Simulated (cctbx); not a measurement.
# Cu2Ni: solution and refinement

Cell a = 7.0430 Å, b = 4.1440 Å, c = 4.7280 Å, α = 90.00°, β = 124.18°, γ = 90.00°; space group C2/c (no. 15); content Cu8 Ni4.

The data are simulated with cctbx, not measured: synchrotron X-rays, λ = 0.6889 Å, to d = 0.77 Å, 80 % of the full sphere, strongest reflection 70000 counts, noise from counting, a 6 % proportional error and a noise floor of 8 counts (s.d.); no absorption.

Charge flipping in P1 on plain amplitudes to 0.8 Å, δ = 1.2 σ, 30 % of the reflections treated as weak, 100 cycles:

```text
cycle      R  skewness
    0  0.599     0.14
    8  0.285     2.64
   16  0.251     2.43
   24  0.232     2.27
   32  0.222     2.01
   40  0.303     1.85
   48  0.295     1.86
   56  0.312     1.75
   64  0.277     1.75
   72  0.285     1.80
   80  0.302     1.85
   88  0.294     1.98
   96  0.297     1.94
origin shift          correlation  skewness
 0.197  0.335  0.090      0.977      3.16
 0.363  0.335  0.090      0.977      3.16
 0.030  0.335  0.090      0.977      3.15
 0.065  0.308  0.444      0.858      1.46
taken: symmetry correlation 0.977, skewness 3.16
peak      x       y       z  mult  height/sigma
Q1    0.0000  0.4161  0.7500    4      7.1
Q2    0.1712  0.0904  0.2522    8      6.9
Q3    0.0000  0.0747  0.2500    4      1.3
Q4    0.1659  0.4315  0.7455    8      1.1
Q5    0.0000  0.5000  0.0000    4      1.0
Q6    0.1632  0.9948  0.9976    8      0.9
Q7    0.0266  0.1214  0.6798    8      0.5
```

The origin is taken among those within 0.04 of the best correlation, by the skewness of the map.

Run time: 0.34 s on 1 thread of Intel(R) Xeon(R) Platinum 8259CL CPU @ 2.50GHz (Skylake/Cascade Lake), with other jobs on the host, peak memory 0.07 GiB.

Q: Assign the peaks.

Heights follow Z only loosely here, so the multiplicities, which must add up to the content, decide. First model: Q1 = Ni1 (4 in the cell, height 7.1) and Q2 = Cu1 (8 in the cell, height 6.9). Against the true structure, Q1 is Ni and Q2 is Cu; the other peaks are not atoms.

Least squares on F², isotropic:

```text
Rint 0.042, 132 unique reflections to 0.77 A
cycle     R1     wR2    GooF  max shift (A)
   1  0.1702  0.5659   9.170   0.02202
   3  0.0650  0.1795   2.908   0.00012
final R1 0.0651 wR2 0.1795 GooF 2.908  parameters 6  data/parameter 22.0
atom        x        y        z      Ueq    occ   su(xyz)  su(Uiso or U11)
Ni1    0.00000  0.42037  0.75000   0.0138  1.000  0.00029  0.0009
Cu1    0.16359  0.09262  0.25208   0.0216  1.000  0.00027  0.0010
difference map: max 3.64 min -3.76 rms 0.71
Q1    0.2447  0.0874  0.3329    8    3.69  0.48 A from Cu1
Q2    0.0834  0.1176  0.1684    8    3.36  0.49 A from Cu1
Q3    0.0555  0.3961  0.8074    8    1.57  0.34 A from Ni1
Q4    0.0743  0.1713  0.3619    8    1.40  1.07 A from Cu1
Q5    0.2595  0.1112  0.1373    8    1.36  1.08 A from Cu1
```

Anisotropic refinement:

```text
Rint 0.042, 132 unique reflections to 0.77 A
cycle     R1     wR2    GooF  max shift (A)
   1  0.0650  0.1795   3.005   0.00126
   2  0.0194  0.0558   0.935   0.00000
final R1 0.0194 wR2 0.0558 GooF 0.935  parameters 14  data/parameter 9.4
atom        x        y        z      Ueq    occ   su(xyz)  su(Uiso or U11)
Ni1    0.00000  0.42046  0.75000   0.0134  1.000  0.00010  0.0004
Cu1    0.16381  0.09264  0.25229   0.0214  1.000  0.00008  0.0005
difference map: max 0.69 min -0.87 rms 0.25
Q1    0.0638  0.2006  0.3611    8    0.71  1.17 A from Cu1
Q2    0.0836  0.0616  0.8953    8    0.64  1.27 A from Cu1
Q3    0.2318  0.3048  0.8529    8    0.63  1.17 A from Cu1
Q4    0.1110  0.2744  0.6520    8    0.62  1.26 A from Ni1
Q5    0.0755  0.0697  0.0980    8    0.51  0.65 A from Cu1
Q6    0.1643  0.2431  0.2598    8    0.51  0.62 A from Cu1
```

**Reading.** The refinement ends at R1 = 0.0194, wR2 = 0.0558, GooF = 0.94, with difference density between -0.87 and 0.69 e/Å³. Every site matches the true model in element, within 0.001 Å r.m.s., up to an allowed shift of origin.

True model:

| atom | mult. | x | y | z | Ueq (Å²) |
| --- | --- | --- | --- | --- | --- |
| Cu1 | 8 | 0.8363 | 0.5926 | 0.2479 | 0.0212 |
| Ni1 | 4 | 0 | 0.9205 | 3/4 | 0.0133 |

The model was made for the exercise: a known structure type with other elements put in, its volume estimated, not relaxed; displacement parameters are assumed.

[Middle refinement cycles are left out of these outputs.]

[Logs are printed without paths, hosts, clocks, repeated set-up lines and the standing remarks that a program may print on its own settings, such as how far it seeks lower states.]
